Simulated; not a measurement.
# Relaxing hcp Mg, size series (36 atoms)

Aim: bring hcp Mg, size series (36 atoms) to a nearby minimum of the energy and see what moves.

Main program and level: unnamed code; Kohn-Sham DFT, PBE, PAW (set soft_2), plane waves.

## 1. Starting point

The cell holds 36 atoms: 36 Mg. Cell: a = 9.627 Å, b = 9.627 Å, c = 10.422 Å, α = 90.0°, β = 90.0°, γ = 120.0°. It derives from Mg (hcp), repeated 3×3×2. Hcp Mg (a = 3.209 Å, c = 5.211 Å), 3 x 3 x 2 conventional cells; every coordinate displaced by a Gaussian of 0.05 Å.

## 2. Single point at the start

A single point comes first, to see the forces before anything moves.

File input.yaml:

```yaml
crystal:
  lattice:
    - [9.627, 0.0, 0.0]
    - [-4.8135, 8.33723, 0.0]
    - [0.0, 0.0, 10.422]
  atoms:
    - { symbol: Mg, position: [0.9995, 0.99107, 0.99685] }
    - { symbol: Mg, position: [0.11786, 0.22344, 0.24904] }
    - { symbol: Mg, position: [0.00994, 0.00472, 0.49935] }
    - { symbol: Mg, position: [0.11201, 0.22106, 0.74634] }
    - { symbol: Mg, position: [0.99366, 0.33844, 0.00475] }
    - { symbol: Mg, position: [0.10685, 0.56094, 0.24776] }
    - { symbol: Mg, position: [0.99898, 0.33393, 0.4982] }
    - { symbol: Mg, position: [0.10055, 0.55803, 0.74965] }
    - { symbol: Mg, position: [0.00156, 0.66475, 0.99553] }
    - { symbol: Mg, position: [0.10931, 0.88318, 0.24831] }
    - { symbol: Mg, position: [0.98965, 0.66316, 0.50427] }
    - { symbol: Mg, position: [0.11043, 0.88987, 0.74722] }
    - { symbol: Mg, position: [0.33882, 0.00714, 0.00134] }
    - { symbol: Mg, position: [0.44579, 0.21772, 0.24842] }
    - { symbol: Mg, position: [0.32368, 0.98737, 0.49753] }
    - { symbol: Mg, position: [0.44416, 0.22469, 0.75404] }
    - { symbol: Mg, position: [0.34129, 0.3305, 0.99573] }
    - { symbol: Mg, position: [0.44784, 0.56046, 0.24635] }
    - { symbol: Mg, position: [0.33831, 0.33715, 0.50331] }
    - { symbol: Mg, position: [0.43868, 0.54721, 0.74626] }
    - { symbol: Mg, position: [0.33851, 0.65914, 0.00316] }
    - { symbol: Mg, position: [0.44768, 0.89864, 0.24942] }
    - { symbol: Mg, position: [0.32853, 0.66418, 0.50176] }
    - { symbol: Mg, position: [0.44368, 0.88671, 0.74824] }
    - { symbol: Mg, position: [0.6682, 0.00229, 0.00552] }
    - { symbol: Mg, position: [0.7791, 0.22841, 0.2514] }
    - { symbol: Mg, position: [0.66665, 0.00036, 0.50348] }
    - { symbol: Mg, position: [0.77953, 0.22567, 0.75347] }
    - { symbol: Mg, position: [0.65517, 0.33129, 0.01028] }
    - { symbol: Mg, position: [0.77781, 0.55562, 0.24011] }
    - { symbol: Mg, position: [0.65432, 0.31391, 0.50472] }
    - { symbol: Mg, position: [0.78265, 0.55755, 0.75295] }
    - { symbol: Mg, position: [0.6734, 0.66898, 0.00093] }
    - { symbol: Mg, position: [0.78543, 0.89454, 0.25641] }
    - { symbol: Mg, position: [0.66524, 0.66968, 0.49404] }
    - { symbol: Mg, position: [0.77811, 0.88566, 0.75494] }
kpoints:
  mp_grid: { grid: [2, 2, 2] }
hamiltonian:
  xc: pbe
scf:
  occupations: { method: fermi_dirac, width: 0.1 }
output:
  forces: true
  stress: true
  populations: intrinsic
  dos:
    method: { smearing: { sigma: 0.15 } }
    de: 0.1
    projected: { site_lists: { Mg: [Mg] } }
  eigenvalues: true
```

Started as:

```bash
dft run input.yaml --threads 4 --pin off --max-ram 8192MiB --backend cpu --events-out ev --progress --plain --runs-dir out
```

Numbers of over 12 decimals in the logs are rounded to 6 here.

The program printed:

```text
Engine: dft, aarch64-unknown-linux-gnu
Pseudopotentials: kind: paw
Pseudopotential: Mg, paw, valence charge 10, recommended cutoff 420 eV (normal), Mg.paw
[... 5 lines on functional and potentials left out ...]
Crystal: 36 atoms, lattice volume = 836.496 Å³
Basis set: ecut = 420 eV, 16349 PW (Γ), exchange–correlation on 144×144×144 points (8 copies of the dense FFT grid, shifted against one another)
Bands: 216, of which v1, the nominal top of the filled ones, is band 180 counted from 1 (179 counted from 0)
Symmetry: 1 space group operations
Space group: P1 (ITA 1), of the structure as read, at distance tolerance 9.4e-5 Å
k-points: 8
[... 3 lines on functional and potentials left out ...]
Initial density: superposition of atomic densities (neutral atoms: chi_scale 0, normalization atom), corrected by the library's trained network
Initial wavefunctions: pseudopotential atomic-orbital guess
Functional: x = pbe(κ = 0.804, μ = 0.219515), c = pbe(β = 0.066725)
SCF iter   1: F=—  HF=-69255.752528 eV  |F-HF|=—  |Δ(HF+E_count)|=         —  Δρ=9.40e-4  dr2=1.22e-2  ethr=1.77e-3  ⟨swp⟩=7.6  Hψ=7375  notcnv=0  defer=12
preconditioner: auto → Kerker (q_TF=auto, 2.371 Å⁻¹)  [metal: Δε(μ)=0.022 eV  Ē_g=4.776 eV  σ=0.100 eV  W_gap=0.06  n_scr=210 (ndim 8)  ℏωp=10.9 eV  f_vac=0.000  D(μ)=18.77/eV (n_scr^D=120)]
SCF iter   2: F=—  HF=-69255.753891 eV  |F-HF|=—  |Δ(HF+E_count)|=   1.36e-3  Δρ=6.48e-4  dr2=6.14e-3  ethr=3.38e-6  ⟨swp⟩=2.0  Hψ=2190  notcnv=0  defer=12
SCF iter   3: F=—  HF=-69255.753483 eV  |F-HF|=—  |Δ(HF+E_count)|=   4.09e-4  Δρ=1.08e-4  dr2=1.76e-4  ethr=1.71e-6  ⟨swp⟩=2.0  Hψ=1902  notcnv=0  defer=12
SCF iter   4: F=—  HF=-69255.753450 eV  |F-HF|=—  |Δ(HF+E_count)|=   3.27e-5  Δρ=3.47e-5  dr2=1.69e-5  ethr=4.88e-8  ⟨swp⟩=2.0  Hψ=1902  notcnv=0  defer=12
SCF iter   5: F=—  HF=-69255.753475 eV  |F-HF|=—  |Δ(HF+E_count)|=   2.53e-5  Δρ=7.66e-6  dr2=7.88e-7  ethr=4.69e-9  ⟨swp⟩=2.0  Hψ=1988  notcnv=0  defer=12
SCF iter   6: F=-69255.753475 eV  HF=-69255.753475 eV  |F-HF|=2.84e-8  |Δ(HF+E_count)|=   1.41e-7  Δρ=2.10e-6  dr2=7.66e-8  ethr=2.78e-11  ⟨swp⟩=11.1  Hψ=7534  notcnv=0
SCF 1 converged in 6 iterations: F = -69255.753475 eV  dr2 = 7.66e-8
  greatest PAW one-centre occupation: 1.000 electrons in one spin orbital (limit 2), on the Mg atom at site 28 (counted from 0), in its partial waves of l = 0
SCF converged after 6 iterations
Free energy (F): -69255.753475 eV
Harris-Foulkes:  -69255.753475 eV  (|F-HF|=2.84e-8)
Internal energy: -69255.116929 eV  (E = F + TS)
E sigma→0 (E₀):  -69255.435202 eV
Entropy (-TS):   -0.636546 eV (-17.682 meV/atom)
Fermi energy:    5.473340 eV
--- Per-component energies (eV) ---
  E_band       = -12907.976351
  E_kinetic    = 2692.958746
  E_local      = -58565.016986  (includes V_loc(G=0)·N_el)
  E_nonlocal   = 3444.106670
  E_hartree    = 20928.287727
  E_xc         = -1021.214526
  E_vxc        = -1317.311278  (∫ρ·V_xc dr)
  E_paw        = -10531.480071  (= ΣΔE_a)
  E_vpaw       = -1019.282336  (= ΣTr[D̂ρ^β])
  E_aug_tail   = -0.000118  (compensation charges beyond the density's cutoff)
  E_ewald      = -26202.758371
  E_smearing   = -0.636546  (= −TS)
  E_closure    = -0.000000  (closes the sum)
  Σ components = -69255.753475   (vs F -69255.753475, Δ=0.00e0)
--- Forces (eV/Å), atoms counted from 1 ---
  atom   1  Mg    -0.06102654     0.23703428     0.08164795
  atom   2  Mg    -0.08103341     0.04864274    -0.04502971
  atom   3  Mg    -0.17131012    -0.06677834    -0.02475621
  atom   4  Mg    -0.12171850     0.03383852     0.16805085
  atom   5  Mg     0.23110397    -0.12795407    -0.11669932
  atom   6  Mg     0.20528678    -0.05950570     0.09725437
  atom   7  Mg     0.00477939    -0.01780889     0.01343682
  atom   8  Mg     0.34998751    -0.05585052     0.02053900
  atom   9  Mg     0.04399920     0.09877704     0.08044777
  atom  10  Mg    -0.04993539     0.10115863     0.00636924
  atom  11  Mg     0.02672856    -0.05125717    -0.20619393
  atom  12  Mg     0.06349549     0.02154536     0.10114920
  atom  13  Mg    -0.02317906    -0.29483461    -0.10356114
  atom  14  Mg    -0.19039824     0.10939399     0.21241963
[...]
atom  35  Mg     0.07924197    -0.10230096     0.13461848
  atom  36  Mg    -0.09818919     0.04925849    -0.10731825
  max |Σ_I F_I| component: 3.84e-6 eV/Å
--- Stress (GPa, compression-positive) ---
       -0.101878      -0.034473       0.007871
       -0.034473      -0.252308      -0.002656
        0.007871      -0.002656      -0.323967
  P = ⅓ Tr σ = -0.2261 GPa (-2.261 kbar)
--- Band table (eV; the first three rows and the last of 8) ---
  k-point 0: bands = ["-70.5127", "-70.5038", "-70.5000", "-70.4995", [... 200 levels ...], "8.2598", "8.2854", "8.2925", "8.3071", "8.3137", "8.3492", "8.3554", "8.3658", "8.3789", "8.4027", "8.4184", "9.6060"]
[...]
--- intrinsic populations: 36 sites ---
  site symbol       q [e]
     0     Mg      9.9170
     1     Mg      9.9116
     2     Mg      9.9261
[...]
35     Mg      9.9236
  spilling = 0.007424 (of n_electrons = 360.000000)
```

Elapsed: 35 s, on 4 threads of Arm Neoverse V2, shared host; peak memory 3.2 GiB.

In the SCF lines HF is the Harris–Foulkes energy and dr2 the Hartree energy of the density residual, in eV; the loop may stop once dr2 is under the threshold and the program's other checks hold. Hψ counts applications of the Hamiltonian.

Numbers from this run:

```
free energy                             : -69255.7535 eV
free energy per atom                    : -1923.7709 eV/atom
SCF cycles                              : 6
pressure                                : -0.2261 GPa
r.m.s. force component                  : 0.1335 eV/Å
longest force                           : 0.4622 eV/Å
Fermi energy                            : 5.473 eV
levels partly filled by over 2 per cent : 73
spilling of the projection              : 0.007424
```

The r.m.s. force component of 0.13 eV/Å and the pressure of -0.23 GPa set the starting point.

Length of the force by element:

```
element  coordination  atoms  mean length of the force (eV/Å)  spread   least   most
     Mg           all     36                            0.211  0.0955  0.0228  0.462
```

## 3. Relaxation

The atoms are relaxed in the fixed cell, aiming at the force tolerance of the input.

input.yaml, the sections that differ from step 2:

```yaml
output:
  forces: true
relax:
  f_tol: 0.05
  max_steps: 53
# crystal, kpoints, hamiltonian, scf: as in step 2
```

The program printed:

```text
[...]
Crystal: 36 atoms, lattice volume = 836.496 Å³
Basis set: ecut = 420 eV, 16349 PW (Γ), exchange–correlation on 144×144×144 points (8 copies of the dense FFT grid, shifted against one another)
Bands: 216, of which v1, the nominal top of the filled ones, is band 180 counted from 1 (179 counted from 0)
Symmetry: 1 space group operations
[...]
k-points: 8
[...]
SCF iter   1: F=—  HF=-69255.752528 eV  |F-HF|=—  |Δ(HF+E_count)|=         —  Δρ=9.40e-4  dr2=1.22e-2  ethr=1.77e-3  ⟨swp⟩=7.6  Hψ=7375  notcnv=0  defer=12
[...]
SCF iter   6: F=-69255.753475 eV  HF=-69255.753475 eV  |F-HF|=2.69e-8  |Δ(HF+E_count)|=   1.39e-7  Δρ=2.07e-6  dr2=7.37e-8  ethr=2.14e-10  ⟨swp⟩=1.0  Hψ=4943  notcnv=0
SCF 1 converged in 6 iterations: F = -69255.753475 eV  dr2 = 7.37e-8
[...]
relax step   1: F+E_penalty+E_count = -69255.75347512 eV  Δ(F+E_penalty+E_count) = +0.000e0 eV  max|allowed force component| = 3.533e-1 eV/Å  Δτ_max = 0.0000 Å  (6 SCF iters, dr2 threshold 6.25e-5 eV, accepted)
[...]
relax step   2: F+E_penalty+E_count = -69256.03595783 eV  Δ(F+E_penalty+E_count) = -2.825e-1 eV  max|allowed force component| = 7.335e-2 eV/Å  Δτ_max = 0.1242 Å  (6 SCF iters, dr2 threshold 7.80e-6 eV, accepted)
[...]
relax step   3: F+E_penalty+E_count = -69256.04913894 eV  Δ(F+E_penalty+E_count) = -1.318e-2 eV  max|allowed force component| = 3.133e-3 eV/Å  Δτ_max = 0.0416 Å  (6 SCF iters, accepted)
SCF converged after 6 iterations
Free energy (F): -69256.049139 eV
[...]
Internal energy: -69255.412208 eV  (E = F + TS)
E sigma→0 (E₀):  -69255.730674 eV
Entropy (-TS):   -0.636931 eV (-17.693 meV/atom)
Fermi energy:    5.470658 eV
[...]
--- Forces (eV/Å), atoms counted from 1 ---
  atom   1  Mg    -0.00000566     0.00102238     0.00101464
  atom   2  Mg    -0.00115793    -0.00074315     0.00113493
  atom   3  Mg    -0.00165539    -0.00124815     0.00131436
  atom   4  Mg     0.00018726    -0.00024626     0.00031061
  atom   5  Mg     0.00139981    -0.00118263    -0.00131443
  atom   6  Mg     0.00063804    -0.00166616     0.00092381
  atom   7  Mg    -0.00006797     0.00007442     0.00036134
  atom   8  Mg     0.00176951    -0.00110449     0.00077197
  atom   9  Mg    -0.00161120     0.00006587     0.00093341
  atom  10  Mg     0.00041023     0.00104189     0.00095056
  atom  11  Mg     0.00306477     0.00117587     0.00023668
  atom  12  Mg     0.00021329    -0.00033468     0.00024618
  atom  13  Mg     0.00007896    -0.00054221     0.00002894
  atom  14  Mg     0.00040601     0.00110251    -0.00041652
[...]
atom  35  Mg     0.00040499     0.00010066     0.00136170
  atom  36  Mg     0.00046673     0.00042919    -0.00144394
  max |Σ_I F_I| component: 3.95e-6 eV/Å
--- Relaxed structure (3 steps of the walk, 3 accepted, 0 SCFs on fresh bases) ---
  F+E_penalty+E_count = -69256.04913894 eV   max|allowed force component| = 3.133e-3 eV/Å
  atoms:
    - { symbol: Mg, position: [0.999824, 0.999659, 1.000235] }
    - { symbol: Mg, position: [0.111062, 0.222009, 0.250218] }
    - { symbol: Mg, position: [-5.744887300972685e-5, -0.000235633, 0.500231] }
    - { symbol: Mg, position: [0.110890, 0.221922, 0.750281] }
[...]
- { symbol: Mg, position: [0.777555, 0.888510, 0.750357] }
```

Wall time 57 s (4 threads); peak memory 3.3 GiB; 3.7 min of CPU time.

Step by step:

```
step  energy less that of the first step (eV)  largest force component (eV/Å)
   1                                   0.0000                          0.3533
   2                                  -0.2825                          0.0733
   3                                  -0.2957                          0.0031
```

The atoms that moved most (Å):

```
atom      dx      dy      dz  length
Mg31   0.025   0.157  -0.044   0.165
Mg29   0.099   0.014  -0.102   0.143
 Mg8   0.112  -0.023   0.006   0.115
Mg15   0.031   0.100   0.029   0.109
Mg21  -0.085   0.059  -0.030   0.108
 Mg5   0.085  -0.045  -0.046   0.106
Mg30  -0.001  -0.004   0.106   0.106
Mg17  -0.090   0.020   0.047   0.103
```

Final coordinates:

```xyz
36
Lattice="9.6270 0.0000 0.0000 -4.8135 8.3372 0.0000 0.0000 0.0000 10.4220" Properties=species:S:1:pos:R:3 pbc="T T T"
Mg    4.8134    8.3344   10.4245
Mg    0.0005    1.8509    2.6078
Mg    0.0006   -0.0020    5.2134
Mg   -0.0007    1.8502    7.8194
Mg    8.0218    2.7771    0.0039
Mg   -1.6048    4.6304    2.6082
Mg    8.0224    2.7763    5.2141
Mg   -1.6056    4.6297    7.8189
Mg   -3.2086    5.5551   10.4242
Mg   -3.2096    7.4074    2.6078
Mg    6.4155    5.5540    5.2136
Mg   -3.2097    7.4079    7.8192
Mg    3.2089   -0.0033    0.0031
Mg    3.2084    1.8489    2.6095
Mg   -1.6054    8.3320    5.2140
Mg    3.2084    1.8490    7.8199
Mg    1.6052    2.7759   10.4246
Mg    1.6046    4.6297    2.6075
Mg    1.6050    2.7766    5.2137
Mg    1.6041    4.6282    7.8187
Mg    0.0007    5.5547    0.0029
Mg    0.0004    7.4091    2.6086
Mg   -0.0005    5.5549    5.2137
Mg    0.0002    7.4080    7.8200
Mg    6.4184   -0.0026    0.0046
Mg    6.4184    1.8511    2.6101
Mg    6.4180   -0.0029    5.2156
Mg    6.4178    1.8501    7.8215
Mg    4.8121    2.7755    0.0051
Mg    4.8130    4.6284    2.6081
Mg    4.8129    2.7740    5.2157
Mg    4.8128    4.6282    7.8199
Mg    3.2092    5.5563    0.0030
Mg    3.2097    7.4091    2.6098
Mg    3.2085    5.5552    5.2134
Mg    3.2087    7.4077    7.8203
```

The relaxation changed the energy by -8.21 meV/atom, and atoms moved by 0.079 Å r.m.s., 0.17 Å at most.

## 4. Local order after relaxation

Bonds before and after, by the cutoffs listed below:

```
 pair  bonds before  bonds after  mean before (Å)  mean after (Å)  spread before (Å)  spread after (Å)
Mg-Mg           216          216            3.204           3.203              0.066             0.006
```

Density 1.74 g/cm³, 23.24 Å³ an atom.

Pair distribution function in bins of 0.1 Å:

```
r (Å)  total
 3.05   0.00
 3.15  11.00
 3.25  10.70
 3.35   0.00
 3.45   0.00
 3.55   0.00
 3.65   0.00
 3.75   0.00
 3.85   0.00
 3.95   0.00
 4.05   0.00
 4.15   0.00
 4.25   0.00
 4.35   0.00
 4.45   0.00
 4.55   5.42
 4.65   0.00
 4.75   0.00
 4.85   0.00
 4.95   0.00
 5.05   0.00
 5.15   0.00
 5.25   1.35
 5.35   0.00
 5.45   0.00
 5.55  10.70
 5.65   0.00
 5.75   0.00
 5.85   0.00
 5.95   0.00
 6.05   0.00
 6.15   5.91
 6.25   0.00
 6.35   0.00
 6.45   2.69
 6.55   0.00
 6.65   0.00
 6.75   0.00
 6.85   0.00
 6.95   0.00
 7.05   0.00
 7.15   4.31
 7.25   0.00
 7.35   0.00
```

Bonds by pair of elements; cutoffs follow the first minimum of g(r), held within bounds set by covalent radii, and pairs that aren't listed don't count as bonded:

```
pair A-B  cutoff (Å)  bonds  mean length (Å)  spread (Å)  shortest (Å)  B about A  A about B
   Mg-Mg        3.62    216             3.20       0.006          3.19         12         12
```

How many atoms have how many bonded neighbours:

```
element  mean  12
     Mg    12  36
```

The first peak of g(r) lies near 3.20 Å. By these cutoffs all Mg atoms have 12 bonded neighbours.

(Continued in part 2 of 2.)

[Logs are printed without paths, hosts, clocks, repeated set-up lines and the standing remarks that a program may print on its own settings, such as how far it seeks lower states.]

[Hosts, paths, dates, database ids (printed as entryN), source tags and the programs' standing remarks are cut or masked in the printed files.]
